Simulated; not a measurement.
# Te2Pd monolayer (2H): modes against uniaxial strain along a, the zigzag direction, with the width clamped, part 2 of 2

Aim: how do the optical modes of Te2Pd monolayer (2H) shift and split under this strain?

DFT LDA, scalar-relativistic, plane waves, PAW; PAW set soft_1.

So far. Step 6 (A member of the series: uniaxial strain of +5 % along …): The largest force component left is 0.0079 meV/Å. Step 7 (Zone-centre modes of the member: uniaxial strain of +5 …): The lowest optical mode is real, 95.8 cm⁻¹, and the highest lies at 158.0 cm⁻¹.

**8. Relaxation of a member: uniaxial strain of -3 % along a, the zigzag direction, with the width clamped**

The cell takes a uniaxial strain of -3 % along a, the zigzag direction, with the width clamped. The cell is held, and the atoms relax in it.

input.yaml reads:

```yaml
crystal:
  lattice:
    - [3.6378678587, 0.0, 0.0]
    - [-1.8189339293, 3.2479236921, 0.0]
    - [0.0, 0.0, 31.0]
  atoms:
    - { symbol: Pd, position: [0.3357573327, 0.6715146654, 0.3225806452] }
    - { symbol: Te, position: [0.665454667, 0.3309093339, 0.3734469824] }
    - { symbol: Te, position: [0.665454667, 0.3309093339, 0.2717143079] }
  periodic: [true, true, false]
kpoints:
  mp_grid: { grid: [15, 15, 1] }
hamiltonian:
  xc: lda
  pseudopotentials: { kind: paw, paw: { folder: soft_1 }, xc_functional: pbe }
scf:
  occupations: { method: methfessel_paxton, width: 0.2 }
output:
  forces: true
  stress: true
  eigenvalues: true
relax:
  adjacent_minimum: "off"
  f_tol: 0.001
  max_steps: 60
```

On the command line:

```console
dft run input.yaml --threads 4 --pin off --max-ram 16384MiB --backend cpu --events-out ev --progress --plain --runs-dir out
```

Run time: 1.7 min. Hardware: 4 threads of Arm Neoverse V1, shared host; peak memory 0.97 GiB.

The steps of the relaxation:

| step | energy less that of the first step (eV) | largest force component (eV/Å) |
| --- | --- | --- |
| 1 | 0.0000 | 0.1416 |
| 2 | 0.0007 | 0.1655 |
| 3 | -0.0027 | 0.0270 |
| 4 | -0.0028 | 0.0002 |
| 5 | -0.0028 | 0.0002 |

Relaxation step 2 was tried and not accepted.

The run keeps the 4 symmetry operations that it works with, so distortions that break them were not tested.

The atoms that moved most (Å):

| atom | dx | dy | dz | length |
| --- | --- | --- | --- | --- |
| Te3 | 0.000 | -0.004 | -0.016 | 0.016 |
| Te2 | 0.000 | -0.004 | 0.016 | 0.016 |
| Pd1 | 0.000 | 0.008 | 0.000 | 0.008 |

Final coordinates:

```cif
data_structure
_symmetry_space_group_name_H-M 'P 1'
_symmetry_Int_Tables_number 1
_cell_length_a 3.6379
_cell_length_b 3.7226
_cell_length_c 31.0000
_cell_angle_alpha 90.000
_cell_angle_beta 90.000
_cell_angle_gamma 119.250
_cell_volume 366.28
loop_
_atom_site_label
_atom_site_type_symbol
_atom_site_fract_x
_atom_site_fract_y
_atom_site_fract_z
_atom_site_occupancy
Pd1 Pd 0.33705 0.67411 0.32258 1
Te2 Te 0.66481 0.32961 0.37395 1
Te3 Te 0.66481 0.32961 0.27121 1
```

Numbers from this step:

```
area per atom : 3.939 Å²
```

The largest force component left is 0.18 meV/Å.

**9. Zone-centre modes of the member: uniaxial strain of -3 % along a, the zigzag direction, with the width clamped**

The zone-centre modes follow for uniaxial strain of -3 % along a, the zigzag direction, with the width clamped.

input.yaml, the sections that differ from step 8:

```yaml
crystal:
  lattice:
    - [3.6378678587, 0.0, 0.0]
    - [-1.8189339293, 3.2479236921, 0.0]
    - [0.0, 0.0, 31.0]
  atoms:
    - { symbol: Pd, position: [0.337053331, 0.6741066621, 0.3225806452] }
    - { symbol: Te, position: [0.6648066678, 0.3296133356, 0.3739548383] }
    - { symbol: Te, position: [0.6648066678, 0.3296133356, 0.271206452] }
  periodic: [true, true, false]
output:
  eigenvalues: true
phonons:
  method: dfpt
# kpoints, hamiltonian, scf: as in step 8
# relax: removed
```

The job ended after 5 min (4 threads; peak memory 2.2 GiB).

This step gave:

- sum-rule residual before enforcement: 8.90e-5 eV/Å²
- highest optical mode at the zone centre (no LO-TO term): 157.8 cm⁻¹
- lowest optical zone-centre mode: 94.44 cm⁻¹

Patterns of degenerate modes are one choice out of their space. The modes at Γ (shares of kinetic energy by element, %):

| mode | frequency (cm⁻¹) | symmetry | Pd % | Te % |
| --- | --- | --- | --- | --- |
| 1 | 0.0 | acoustic | 29 | 71 |
| 2 | 0.0 | acoustic | 29 | 71 |
| 3 | 0.0 | acoustic | 29 | 71 |
| 4 | 94.4 | A2 | 0 | 100 |
| 5 | 97.1 | B1 | 0 | 100 |
| 6 | 134.8 | A1 | 0 | 100 |
| 7 | 155.6 | B2 | 71 | 29 |
| 8 | 157.0 | B1 | 71 | 29 |
| 9 | 157.8 | A1 | 71 | 29 |

The lowest optical mode is real, 94.4 cm⁻¹, and the highest lies at 157.8 cm⁻¹.

**10. The series together**

The members are set side by side, also those not shown above.

Energies are extrapolated to zero smearing, and E0 is that at rest; the cell is clamped and the atoms are relaxed; all runs use 15×15×1 k points and Methfessel-Paxton smearing of 0.2 eV. State of the crystal along the series:

| strain (%) | E - E0 (meV/atom) |
| --- | --- |
| -3 | 2.78 |
| -2 | 1.644 |
| -1 | 0.4848 |
| 0 | 0 |
| 1 | 0.4778 |
| 2 | 1.605 |
| 3 | 3.027 |
| 4 | 4.705 |
| 5 | 6.759 |

Optical modes are counted from below at rest and tracked from member to member by their patterns, and modes that stay within 0.3 cm⁻¹ of each other stand once; labels, where given, are those at rest, then, where named, those of the strained cell; the cell is clamped and the atoms are relaxed; all runs use 15×15×1 k points and Methfessel-Paxton smearing of 0.2 eV. Optical modes along the series:

| strain (%) | optical mode 1 E'' single part (cm⁻¹) | optical mode 2 E'' to A2 single part (cm⁻¹) | optical mode 3 A1' to A1 (cm⁻¹) | optical mode 4 A2'' (cm⁻¹) | optical mode 5 E' single part (cm⁻¹) | optical mode 6 E' to A1 single part (cm⁻¹) |
| --- | --- | --- | --- | --- | --- | --- |
| -3 | 97.13 | 94.44 | 134.8 | 157 | 155.6 | 157.8 |
| -2 | 97.58 | 96.02 | 137.7 | 157.5 | 158.4 | 158.9 |
| -1 | 97.75 | 97.27 | 144.6 | 157.7 | 159.8 | 159.4 |
| 0 | 97.62 | 97.62 | 149.3 | 157.3 | 158.5 | 158.5 |
| 1 | 97.35 | 97.63 | 148.2 | 156.3 | 156.9 | 156.9 |
| 2 | 96.98 | 97.93 | 144.9 | 154.9 | 156.8 | 155.9 |
| 3 | 96.57 | 98.43 | 143.6 | 153 | 157.7 | 155.2 |
| 4 | 96.17 | 98.67 | 144.2 | 150.6 | 158.1 | 154.9 |
| 5 | 95.83 | 98.49 | 145.6 | 147.9 | 158 | 154.9 |

Value and slope at zero strain of a cubic (a lower polynomial where under five rows exist) through the rows within 2 % of rest. Slopes at rest:

| mode | frequency (cm⁻¹) | shift per percent of strain (cm⁻¹) |
| --- | --- | --- |
| optical mode 1 E'' single part | 97.6 | -0.22 |
| optical mode 2 E'' to A2 single part | 97.6 | 0.08 |
| optical mode 3 A1' to A1 | 148.7 | 1.8 |
| optical mode 4 A2'' | 157.3 | -0.66 |
| optical mode 5 E' single part | 158.5 | -1.82 |
| optical mode 6 E' to A1 single part | 158.4 | -1.39 |

**11. Results**

```yaml
members: 9
highest_optical_mode_at_the_zone_centre_no_lo_to_term_at_rest: 158.5 cm⁻¹
optical_mode_3_a1_to_a1_shift_per_percent: 1.80 cm⁻¹
optical_mode_4_a2_shift_per_percent: -0.66 cm⁻¹
optical_mode_5_e_single_part_shift_per_percent: -1.82 cm⁻¹
optical_mode_6_e_to_a1_single_part_shift_per_percent: -1.39 cm⁻¹
```

**Reading.** The strain lowers the symmetry: the level at 158.5 cm⁻¹ splits, into 158.0 and 154.9 cm⁻¹ at +5 %. Within 2 % of rest several modes bend away from a straight line, so single slopes hold only near rest. The width is clamped, so the contraction across the strain that a free sheet shows is left out. These are harmonic frequencies at zero temperature: anharmonic shifts, linewidths and thermal expansion are left out. Spin-orbit coupling is left out, which can matter for the heavy elements here. With no gap, or one that is small against the smearing, the frequencies hang on the k mesh and the smearing, most of all near Kohn anomalies. A semilocal functional can close a gap that the real compound would have, so the metallic treatment may be an artefact of the level. The starting cell was built on a prototype and not taken from a measurement. The PAW files were made for PBE; the program adapts parts of them to the functional of the run, but their partial waves stay those of PBE, an approximation that was not tested in this session. Only the zone centre was solved, so an instability at another wavevector cannot show here.

[Logs are printed without paths, hosts, clocks, repeated set-up lines and the standing remarks that a program may print on its own settings, such as how far it seeks lower states.]

[Hosts, paths, dates, database ids (printed as entryN), source tags and the programs' standing remarks are cut or masked in the printed files.]
